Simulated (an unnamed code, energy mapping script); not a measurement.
# VSe2 monolayer: J from the energies of magnetic orders, part 2 of 2

How strongly do the moments of VSe2 monolayer couple under PBE+U (1.92 eV)? The plan is to run several orders and fit a Heisenberg model.

PBE with U = 1.92 eV on V d, ortho-atomic projectors; plane waves, U on orthogonalised atomic orbitals unless named otherwise, collinear spin, no spin–orbit coupling.

So far. Step 4 (Run 2 (compensated +−; cell A, 6 atoms)): The run ends antiferromagnetic, 1.01 meV a magnetic atom below the parallel order of its cell, a difference that unlike orbital or electronic states can set, not exchange alone (energies taken at zero occupation width, not the printed F). Step 5 (Run 3 (parallel; cell B, 9 atoms)): The run ends ferromagnetic.

### 6. Order 4: uncompensated ++−, cell B of 9 atoms

This order reverses 2.67 of the 6 neighbours at 3.35 Å, 4 of the 6 neighbours at 5.81 Å and 2.67 of the 6 neighbours at 6.71 Å, counted for an average magnetic atom.

input.yaml

```yaml
crystal:
  lattice:
    - [3.354999867, 0.0, 0.0]
    - [-5.032499802, 8.716545345, 0.0]
    - [0.0, 0.0, 18.067]
  atoms:
    - { symbol: V, position: [0.0, 0.0, 0.5], spin: 2.0 }
    - { symbol: V, position: [0.0, 0.333333333, 0.5], spin: 2.0 }
    - { symbol: V, position: [0.0, 0.666666667, 0.5], spin: -2.0 }
    - { symbol: Se, position: [0.666666667, 0.111111111, 0.584879] }
    - { symbol: Se, position: [0.666666667, 0.444444444, 0.584879] }
    - { symbol: Se, position: [0.666666667, 0.777777778, 0.584879] }
    - { symbol: Se, position: [0.333333333, 0.222222222, 0.415121] }
    - { symbol: Se, position: [0.333333333, 0.555555556, 0.415121] }
    - { symbol: Se, position: [0.333333333, 0.888888889, 0.415121] }
magnetization:
  spin_polarized: true
kpoints:
  mp_grid: { grid: [12, 4, 1] }
hamiltonian:
  xc: pbe
  hubbard:
    sites:
      - { species: V, l: d, u_eff: 1.92 }
      - { site: 0, l: d, u_eff: 1.92, starting_ns: [{ spin: up, occupation_matrix: v1_major }, { spin: down, occupation_matrix: v1_minor }] }
      - { site: 1, l: d, u_eff: 1.92, starting_ns: [{ spin: up, occupation_matrix: v1_major }, { spin: down, occupation_matrix: v1_minor }] }
      - { site: 2, l: d, u_eff: 1.92, starting_ns: [{ spin: up, occupation_matrix: v1_minor }, { spin: down, occupation_matrix: v1_major }] }
    projectors: ortho-atomic
    occupation_matrices:
      v1_major:
        matrix:
          - [0.369, -0.015, 0.009, 0.006, -0.01]
          - [-0.015, 0.588, 0.017, 0.046, 0.098]
          - [0.009, 0.017, 0.608, 0.151, 0.046]
          - [0.006, 0.046, 0.151, 0.631, 0.12]
          - [-0.01, 0.098, 0.046, 0.12, 0.492]
      v1_minor:
        matrix:
          - [0.119, -0.001, 0.001, -0.001, 0.002]
          - [-0.001, 0.302, -0.001, -0.005, -0.107]
          - [0.001, -0.001, 0.301, -0.113, -0.005]
          - [-0.001, -0.005, -0.113, 0.192, -0.005]
          - [0.002, -0.107, -0.005, -0.005, 0.198]
scf:
  occupations: { method: fermi_dirac, width: 0.05 }
output:
  eigenvalues: true
```

Started as:

```
$ dft run input.yaml --threads 4 --pin off --max-ram 8192MiB --backend cpu --events-out ev --progress --plain --runs-dir out
```

Numbers of over 12 decimals in the logs are rounded to 6 here.

Output:

```text
[...]
Crystal: 9 atoms, lattice volume = 528.352 Å³
Basis set: ecut = 420 eV, 10377 PW (Γ)
Bands: 85, of which v1, the nominal top of the filled ones, is band 68 counted from 1 (67 counted from 0)
Symmetry: 2 space group operations
k-points: 26 of 48
[...]
Starting moments: Σ|m| = 6 μB on 3 of 9 sites
[...]
k-point 1 ↑: bands = [... 64 lower, -0.9207, -0.7053, -0.4093, 0.0275, 0.6064, 0.9556, 0.9991, 1.0947, ... 13 higher]
  k-point 2 ↑: bands = [... 64 lower, -0.7549, -0.7022, -0.6668, -0.2905, 0.7073, 0.9027, 0.9725, 1.0643, ... 13 higher]
  k-point 25 ↓: bands = [... 64 lower, -1.8014, -0.7910, -0.4838, -0.0746, 1.1783, 1.5770, 1.6464, 2.4384, ... 13 higher]
Occupation matrices written to <dir>
[key lines of the parts left out:]
SCF converged after 43 iterations
Magnetization: 0.9036 μB (67.9518 up, 67.0482 down)
Free energy (F): -41551.835508 eV
Fermi energy:    0.094425 eV
```

It took 95 s on 4 threads of Arm Neoverse V2, shared host; peak memory 2.7 GiB; 6.2 min of CPU time.

The run ends ferrimagnetic, 22.19 meV a magnetic atom above the parallel order of its cell, a difference that unlike orbital or electronic states can set, not exchange alone (energies taken at zero occupation width, not the printed F).

### 7. Order 5: parallel, cell C of 9 atoms

The parallel order again, as the reference for this cell.

This run holds the same structure in another cell (a 3.355 → 5.811 Å, γ 120.0 → 30.0°).

input.yaml

```yaml
crystal:
  lattice:
    - [-1.0e-09, 5.81103023, 0.0]
    - [-5.032499802, 8.716545345, 0.0]
    - [0.0, 0.0, 18.067]
  atoms:
    - { symbol: V, position: [0.0, 0.0, 0.5], spin: 2.0 }
    - { symbol: V, position: [0.0, 0.333333333, 0.5], spin: 2.0 }
    - { symbol: V, position: [0.0, 0.666666667, 0.5], spin: 2.0 }
    - { symbol: Se, position: [0.666666667, 0.666666666, 0.584879] }
    - { symbol: Se, position: [0.666666667, 0.0, 0.584879] }
    - { symbol: Se, position: [0.666666667, 0.333333333, 0.584879] }
    - { symbol: Se, position: [0.333333333, 0.0, 0.415121] }
    - { symbol: Se, position: [0.333333333, 0.333333334, 0.415121] }
    - { symbol: Se, position: [0.333333333, 0.666666667, 0.415121] }
magnetization:
  spin_polarized: true
kpoints:
  mp_grid: { grid: [11, 11, 1] }
hamiltonian:
  xc: pbe
  hubbard:
    sites:
      - { species: V, l: d, u_eff: 1.92 }
      - { site: 0, l: d, u_eff: 1.92, starting_ns: [{ spin: up, occupation_matrix: v1_major }, { spin: down, occupation_matrix: v1_minor }] }
      - { site: 1, l: d, u_eff: 1.92, starting_ns: [{ spin: up, occupation_matrix: v1_major }, { spin: down, occupation_matrix: v1_minor }] }
      - { site: 2, l: d, u_eff: 1.92, starting_ns: [{ spin: up, occupation_matrix: v1_major }, { spin: down, occupation_matrix: v1_minor }] }
    projectors: ortho-atomic
    occupation_matrices:
      v1_major:
        matrix:
          - [0.369, -0.015, 0.009, 0.006, -0.01]
          - [-0.015, 0.588, 0.017, 0.046, 0.098]
          - [0.009, 0.017, 0.608, 0.151, 0.046]
          - [0.006, 0.046, 0.151, 0.631, 0.12]
          - [-0.01, 0.098, 0.046, 0.12, 0.492]
      v1_minor:
        matrix:
          - [0.119, -0.001, 0.001, -0.001, 0.002]
          - [-0.001, 0.302, -0.001, -0.005, -0.107]
          - [0.001, -0.001, 0.301, -0.113, -0.005]
          - [-0.001, -0.005, -0.113, 0.192, -0.005]
          - [0.002, -0.107, -0.005, -0.005, 0.198]
scf:
  occupations: { method: fermi_dirac, width: 0.05 }
output:
  eigenvalues: true
```

Output:

```text
[...]
Crystal: 9 atoms, lattice volume = 528.352 Å³
Basis set: ecut = 420 eV, 10321 PW (Γ)
Bands: 85, of which v1, the nominal top of the filled ones, is band 68 counted from 1 (67 counted from 0)
Symmetry: 6 space group operations
k-points: 61 of 121
[...]
Starting moments: Σ|m| = 6 μB on 3 of 9 sites
[...]
k-point 1 ↑: bands = [... 64 lower, -1.1772, -0.8174, -0.0248, -0.0159, 0.0487, 0.4759, 0.5827, 0.6304, ... 13 higher]
  k-point 2 ↑: bands = [... 64 lower, -1.1478, -0.9251, -0.1726, -0.1142, -0.0985, 0.4817, 0.5554, 0.7349, ... 13 higher]
  k-point 60 ↓: bands = [... 64 lower, -0.9031, -0.8281, 0.8584, 1.6683, 1.7478, 2.0805, 2.0876, 2.5029, ... 13 higher]
Occupation matrices written to <dir>
[key lines of the parts left out:]
SCF converged after 17 iterations
Magnetization: 3.5061 μB (69.2530 up, 65.7470 down)
Free energy (F): -41551.903862 eV
Fermi energy:    0.206039 eV
```

Elapsed: 1.7 min, on 4 threads; peak memory 4.4 GiB; 6.8 min of CPU time.

The run ends ferromagnetic. For each magnetic atom its energy differs from the parallel run of the first cell by -2.37 meV, an error that one common reference would have brought in.

### 8. Run 6 (uncompensated ++−; cell C, 9 atoms)

This order reverses 4 of the 6 neighbours at 3.35 Å, 0 of the 6 neighbours at 5.81 Å and 4 of the 6 neighbours at 6.71 Å, counted for an average magnetic atom.

input.yaml, as its differences from that of step 7:

```diff
@@ -8,3 +8,3 @@
     - { symbol: V, position: [0.0, 0.333333333, 0.5], spin: 2.0 }
-    - { symbol: V, position: [0.0, 0.666666667, 0.5], spin: 2.0 }
+    - { symbol: V, position: [0.0, 0.666666667, 0.5], spin: -2.0 }
     - { symbol: Se, position: [0.666666667, 0.666666666, 0.584879] }
@@ -26,3 +26,3 @@
       - { site: 1, l: d, u_eff: 1.92, starting_ns: [{ spin: up, occupation_matrix: v1_major }, { spin: down, occupation_matrix: v1_minor }] }
-      - { site: 2, l: d, u_eff: 1.92, starting_ns: [{ spin: up, occupation_matrix: v1_major }, { spin: down, occupation_matrix: v1_minor }] }
+      - { site: 2, l: d, u_eff: 1.92, starting_ns: [{ spin: up, occupation_matrix: v1_minor }, { spin: down, occupation_matrix: v1_major }] }
     projectors: ortho-atomic
```

Output:

```text
[...]
Crystal: 9 atoms, lattice volume = 528.352 Å³
Basis set: ecut = 420 eV, 10321 PW (Γ)
Bands: 85, of which v1, the nominal top of the filled ones, is band 68 counted from 1 (67 counted from 0)
Symmetry: 2 space group operations
k-points: 61 of 121
[...]
Starting moments: Σ|m| = 6 μB on 3 of 9 sites
[...]
k-point 0 ↑: bands = [... 64 lower, -0.7615, -0.5922, 0.1114, 0.3341, 0.4863, 0.8715, 1.1283, 1.1295, ... 13 higher]
  k-point 1 ↑: bands = [... 64 lower, -0.8082, -0.6393, 0.0869, 0.3366, 0.3938, 0.8697, 1.0361, 1.1188, ... 13 higher]
  k-point 2 ↑: bands = [... 64 lower, -0.9775, -0.7534, -0.0021, 0.0862, 0.3628, 0.8375, 0.9878, 1.0721, ... 13 higher]
  k-point 60 ↓: bands = [... 64 lower, -0.9518, -0.8724, -0.5575, 0.4825, 0.7435, 1.5795, 1.8533, 2.1760, ... 13 higher]
Occupation matrices written to <dir>
[key lines of the parts left out:]
SCF converged after 33 iterations
Magnetization: 1.0666 μB (68.0333 up, 66.9667 down)
Free energy (F): -41551.861214 eV
Fermi energy:    0.179595 eV
```

Elapsed: 2.9 min, on 4 threads; peak memory 4.5 GiB.

The run ends ferrimagnetic, 16.06 meV a magnetic atom above the parallel order of its cell, a difference that unlike orbital or electronic states can set, not exchange alone (energies taken at zero occupation width, not the printed F).

### 9. Order 7: parallel, cell D of 12 atoms

The parallel order again, as the reference for this cell.

input.yaml

```yaml
crystal:
  lattice:
    - [-1.0e-09, 5.81103023, 0.0]
    - [-6.709999736, 11.62206046, 0.0]
    - [0.0, 0.0, 18.067]
  atoms:
    - { symbol: V, position: [0.0, 0.0, 0.5], spin: 2.0 }
    - { symbol: V, position: [0.0, 0.25, 0.5], spin: 2.0 }
    - { symbol: V, position: [0.0, 0.5, 0.5], spin: 2.0 }
    - { symbol: V, position: [0.0, 0.75, 0.5], spin: 2.0 }
    - { symbol: Se, position: [0.666666667, 0.75, 0.584879] }
    - { symbol: Se, position: [0.666666667, 0.0, 0.584879] }
    - { symbol: Se, position: [0.666666667, 0.25, 0.584879] }
    - { symbol: Se, position: [0.666666667, 0.5, 0.584879] }
    - { symbol: Se, position: [0.333333333, 0.0, 0.415121] }
    - { symbol: Se, position: [0.333333333, 0.25, 0.415121] }
    - { symbol: Se, position: [0.333333333, 0.5, 0.415121] }
    - { symbol: Se, position: [0.333333333, 0.75, 0.415121] }
magnetization:
  spin_polarized: true
kpoints:
  mp_grid: { grid: [12, 6, 1] }
hamiltonian:
  xc: pbe
  hubbard:
    sites:
      - { species: V, l: d, u_eff: 1.92 }
      - { site: 0, l: d, u_eff: 1.92, starting_ns: [{ spin: up, occupation_matrix: v1_major }, { spin: down, occupation_matrix: v1_minor }] }
      - { site: 1, l: d, u_eff: 1.92, starting_ns: [{ spin: up, occupation_matrix: v1_major }, { spin: down, occupation_matrix: v1_minor }] }
      - { site: 2, l: d, u_eff: 1.92, starting_ns: [{ spin: up, occupation_matrix: v1_major }, { spin: down, occupation_matrix: v1_minor }] }
      - { site: 3, l: d, u_eff: 1.92, starting_ns: [{ spin: up, occupation_matrix: v1_major }, { spin: down, occupation_matrix: v1_minor }] }
    projectors: ortho-atomic
    occupation_matrices:
      v1_major:
        matrix:
          - [0.369, -0.015, 0.009, 0.006, -0.01]
          - [-0.015, 0.588, 0.017, 0.046, 0.098]
          - [0.009, 0.017, 0.608, 0.151, 0.046]
          - [0.006, 0.046, 0.151, 0.631, 0.12]
          - [-0.01, 0.098, 0.046, 0.12, 0.492]
      v1_minor:
        matrix:
          - [0.119, -0.001, 0.001, -0.001, 0.002]
          - [-0.001, 0.302, -0.001, -0.005, -0.107]
          - [0.001, -0.001, 0.301, -0.113, -0.005]
          - [-0.001, -0.005, -0.113, 0.192, -0.005]
          - [0.002, -0.107, -0.005, -0.005, 0.198]
scf:
  occupations: { method: fermi_dirac, width: 0.05 }
output:
  eigenvalues: true
```

Output:

```text
[...]
k-point 1 ↑: bands = [... 86 lower, -1.1730, -0.8600, -0.4595, -0.4379, -0.0496, -0.0177, 0.4243, 0.4736, ... 19 higher]
  k-point 2 ↑: bands = [... 86 lower, -1.0260, -0.8535, -0.6321, -0.3748, -0.1941, 0.0082, 0.5205, 0.5292, ... 19 higher]
  k-point 37 ↓: bands = [... 86 lower, -1.1903, -1.1903, 1.4777, 1.4777, 1.4784, 1.4784, 2.2802, 2.2802, ... 19 higher]
Occupation matrices written to <dir>
[key lines of the parts left out:]
SCF converged after 20 iterations
Magnetization: 4.6534 μB (92.3267 up, 87.6733 down)
Free energy (F): -55402.535683 eV
Fermi energy:    0.204949 eV
```

The job ended after 2.3 min (4 threads; peak memory 5.3 GiB).

The run ends ferromagnetic. For each magnetic atom its energy differs from the parallel run of the first cell by -1.62 meV, an error that one common reference would have brought in.

### 10. Order 8: compensated ++−−, cell D of 12 atoms

This order reverses 4 of the 6 neighbours at 3.35 Å, 2 of the 6 neighbours at 5.81 Å and 4 of the 6 neighbours at 6.71 Å, counted for an average magnetic atom.

input.yaml, as its differences from that of step 9:

```diff
@@ -8,4 +8,4 @@
     - { symbol: V, position: [0.0, 0.25, 0.5], spin: 2.0 }
-    - { symbol: V, position: [0.0, 0.5, 0.5], spin: 2.0 }
-    - { symbol: V, position: [0.0, 0.75, 0.5], spin: 2.0 }
+    - { symbol: V, position: [0.0, 0.5, 0.5], spin: -2.0 }
+    - { symbol: V, position: [0.0, 0.75, 0.5], spin: -2.0 }
     - { symbol: Se, position: [0.666666667, 0.75, 0.584879] }
@@ -29,4 +29,4 @@
       - { site: 1, l: d, u_eff: 1.92, starting_ns: [{ spin: up, occupation_matrix: v1_major }, { spin: down, occupation_matrix: v1_minor }] }
-      - { site: 2, l: d, u_eff: 1.92, starting_ns: [{ spin: up, occupation_matrix: v1_major }, { spin: down, occupation_matrix: v1_minor }] }
-      - { site: 3, l: d, u_eff: 1.92, starting_ns: [{ spin: up, occupation_matrix: v1_major }, { spin: down, occupation_matrix: v1_minor }] }
+      - { site: 2, l: d, u_eff: 1.92, starting_ns: [{ spin: up, occupation_matrix: v1_minor }, { spin: down, occupation_matrix: v1_major }] }
+      - { site: 3, l: d, u_eff: 1.92, starting_ns: [{ spin: up, occupation_matrix: v1_minor }, { spin: down, occupation_matrix: v1_major }] }
     projectors: ortho-atomic
```

Output:

```text
[...]
Crystal: 12 atoms, lattice volume = 704.469 Å³
Basis set: ecut = 420 eV, 13793 PW (Γ)
Bands: 113, of which v1, the nominal top of the filled ones, is band 90 counted from 1 (89 counted from 0)
Symmetry: 2 space group operations
k-points: 38 of 72
[...]
Starting moments: Σ|m| = 8 μB on 4 of 12 sites
[...]
k-point 1 ↑: bands = [... 86 lower, -0.7571, -0.4086, -0.3291, 0.3805, 0.3931, 0.8826, 1.0106, 1.0325, ... 19 higher]
  k-point 2 ↑: bands = [... 86 lower, -0.9727, -0.6027, -0.2694, -0.0357, 0.4595, 0.8997, 0.9113, 1.0022, ... 19 higher]
  k-point 37 ↓: bands = [... 86 lower, -1.2086, -1.2086, -0.3301, -0.3292, 0.4313, 0.4316, 0.9936, 0.9936, ... 19 higher]
Occupation matrices written to <dir>
[key lines of the parts left out:]
SCF converged after 30 iterations
Magnetization: 0.0000 μB (90.0000 up, 90.0000 down)
Free energy (F): -55402.465513 eV
Fermi energy:    0.124466 eV
```

It took 1.8 min on 4 threads; peak memory 5.3 GiB.

The run ends antiferromagnetic, 19.98 meV a magnetic atom above the parallel order of its cell, a difference that unlike orbital or electronic states can set, not exchange alone (energies taken at zero occupation width, not the printed F).

### 11. Mapping onto a Heisenberg model

Each energy difference is a sum of couplings weighted by the pairs that the order reverses. A few near shells are fitted to the differences by least squares. Energies are those extrapolated to zero occupation width, not the free energies F.

Energies from the parallel order of the same cell:

```csv
order,atoms,energy (meV a magnetic atom),moments (μB),moments kept as typed,"opposed neighbours at 3.35, 5.81, 6.71 Å"
parallel in cell A,6,0.00,1.30,yes,"0, 0, 0"
compensated +− in cell A,6,-1.01,1.27,yes,"4, 4, 0"
parallel in cell B,9,0.00,1.30,yes,"0, 0, 0"
uncompensated ++− in cell B,9,22.19,1.23 to 1.35,yes,"2.67, 4, 2.67"
parallel in cell C,9,0.00,1.31,yes,"0, 0, 0"
uncompensated ++− in cell C,9,16.06,1.23 to 1.24,yes,"4, 0, 4"
parallel in cell D,12,0.00,1.30,yes,"0, 0, 0"
compensated ++−− in cell D,12,19.98,1.24,yes,"4, 2, 4"
```

The Heisenberg fit (each pair counts twice, positive J is ferromagnetic):

```csv
pair,distance (Å),neighbours,J (meV)
V–V,3.35,6,-1.55
V–V,5.81,6,1.43
V–V,6.71,6,3.47
```

### 12. What came out

| Property | Result |
| --- | --- |
| couplings | not to be trusted |

**Reading.** Between the runs the occupations of the corrected shell change by more than 0.2 electrons in one orbital, or the parallel runs differ in their moments. Whether a run was caught in another orbital state or the shell answers to the reversal itself, the energy differences hold more than the exchange of fixed moments, so a Heisenberg reading is in doubt.

[Logs and program files are shortened in this print: banners, set-up blocks, solver, clock and traceback lines can be left out without a mark of their own.]

[Logs are printed without paths, hosts, clocks, repeated set-up lines and the standing remarks that a program may print on its own settings, such as how far it seeks lower states.]

[Hosts, paths, dates, database ids (printed as entryN), source tags and the programs' standing remarks are cut or masked in the printed files.]

[Where a cell is said to come from a database of computed structures, the database is the Materials Project.]
